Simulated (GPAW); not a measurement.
Computed results, one entry a study.

```xyz
6
Lattice="4.327 0.000 0.000 -2.163 3.747 0.000 0.000 0.000 10.590" Properties=species:S:1:pos:R:3 pbc="T T T" subject="CaMg2Te3 (ordered alloy, started on the rocksalt lattice) (P-3m1): G0W0 with GPAW, start to end" method="DFT, PBE, plane waves, PAW (and 1 further level or step)" program="GPAW 26.7.0" settings_of_one_run="cutoff 550 eV, GPAW PAW setups 1.2.1 data release, 6×6×2 k-mesh" notes="The structure was built from a prototype and need not be the compound’s stable phase. The start is a generated structure, not a measured one. The structure type comes from a generator and need not be one that this composition takes. Limits: no spin-orbit coupling. Only 2 of the mesh’s irreducible points were corrected, so a valley elsewhere could overtake. Bands and cutoff are finite, so the gap is not at the basis limit. The miss can reach some tenths of an eV and take either sign; the mesh is an error of its own. The 3×3×1 mesh is coarse for this cell, which bears on the long-range parts of exchange and screening." pbe_gap="1.06 eV, indirect" g0w0_gap_on_the_mesh="2.34 eV" g0w0_gap_over_the_zone_rigid_shift="1.67 eV" gw_settings="3×3×1 mesh, 181 bands, screening to 60 eV, Godby-Needs plasmon pole" known_limits="not at the basis limit; no spin-orbit coupling; coarse k mesh"
Mg    2.163    1.249    7.000
Te    0.000    0.000    5.295
Mg    0.000    2.498    3.590
Te    2.163    1.249    1.949
Ca    0.000    0.000    0.000
Te    0.000    2.498    8.641
```

```xyz
6
Lattice="4.327 0.000 0.000 -2.163 3.747 0.000 0.000 0.000 10.590" Properties=species:S:1:pos:R:3 pbc="T T T" subject="CaMg2Te3 (ordered alloy, started on the rocksalt lattice) (P-3m1): G0W0 with GPAW, start to end" method="DFT, PBE, plane waves, PAW (and 1 further level or step)" program="GPAW 26.7.0" settings_of_one_run="cutoff 450 eV, GPAW PAW setups 1.2.1 data release, 3×3×1 k-mesh, nbands 147" cost="3 runs, 75 s in all on 4 MPI ranks of Arm Neoverse V1, shared host (the runs of this entry)" notes="The structure was built from a prototype and need not be the compound’s stable phase. The structure was relaxed with PBE. The structure type comes from a generator and need not be one that this composition takes. Limits: no spin-orbit coupling. Only 2 of the mesh’s irreducible points were corrected, so a valley elsewhere could overtake. Bands and cutoff are finite, so the gap is not at the basis limit. The miss can reach some tenths of an eV and take either sign; the mesh is an error of its own. The 3×3×1 mesh is coarse for this cell, which bears on the long-range parts of exchange and screening." pbe_gap="1.06 eV, indirect" g0w0_gap_on_the_mesh="2.29 eV" g0w0_gap_over_the_zone_rigid_shift="1.62 eV" gw_settings="3×3×1 mesh, 137 bands, screening to 50 eV, Godby-Needs plasmon pole" known_limits="not at the basis limit; no spin-orbit coupling; coarse k mesh"
Mg    2.163    1.249    7.000
Te   -2.163    3.747    5.295
Mg    0.000    2.498    3.590
Te    2.163    1.249    1.949
Ca   -2.163    3.747    0.000
Te    0.000    2.498    8.641
```

Measured cost of this study's runs, whether or not they are used above (GPAW, PBE, CaMg2Te3, 6 atoms), on shared hosts:

| run | k-mesh | cutoff | bands | screening cutoff | frequencies | hardware | wall time |
| --- | --- | --- | --- | --- | --- | --- | --- |
| relaxation | 6×6×2 | 550 eV | – | – | – | 4 MPI ranks of Arm Neoverse V1 | 1.9 min |
| SCF | 6×6×2 | 450 eV | – | – | – | 4 MPI ranks of Arm Neoverse V1 | 32 s |
| bands | – | 450 eV | – | – | – | 4 MPI ranks of Arm Neoverse V1 | 3 min |
| states at fixed density | 3×3×1 | 450 eV | 399 | – | – | 3 MPI ranks of Arm Neoverse V1 | 59 s |
| G0W0 | 3×3×1 | 450 eV | 181 | 60 eV | plasmon pole | 4 MPI ranks of Arm Neoverse V1 | 23 s |

Each time is that of one step. Some steps read the files of earlier runs, which need not all be listed here.

[Paths, hosts, dates, memory and timing lines, banners, echoed tables and standing remarks are left out of the program output.]

[Logs are printed without paths, hosts, clocks, repeated set-up lines and the standing remarks that a program may print on its own settings, such as how far it seeks lower states.]

[Runs of the session that timed out or met a known fault of the program may be left out.]

[Hosts, paths, dates, database ids (printed as entryN), source tags and the programs' standing remarks are cut or masked in the printed files.]
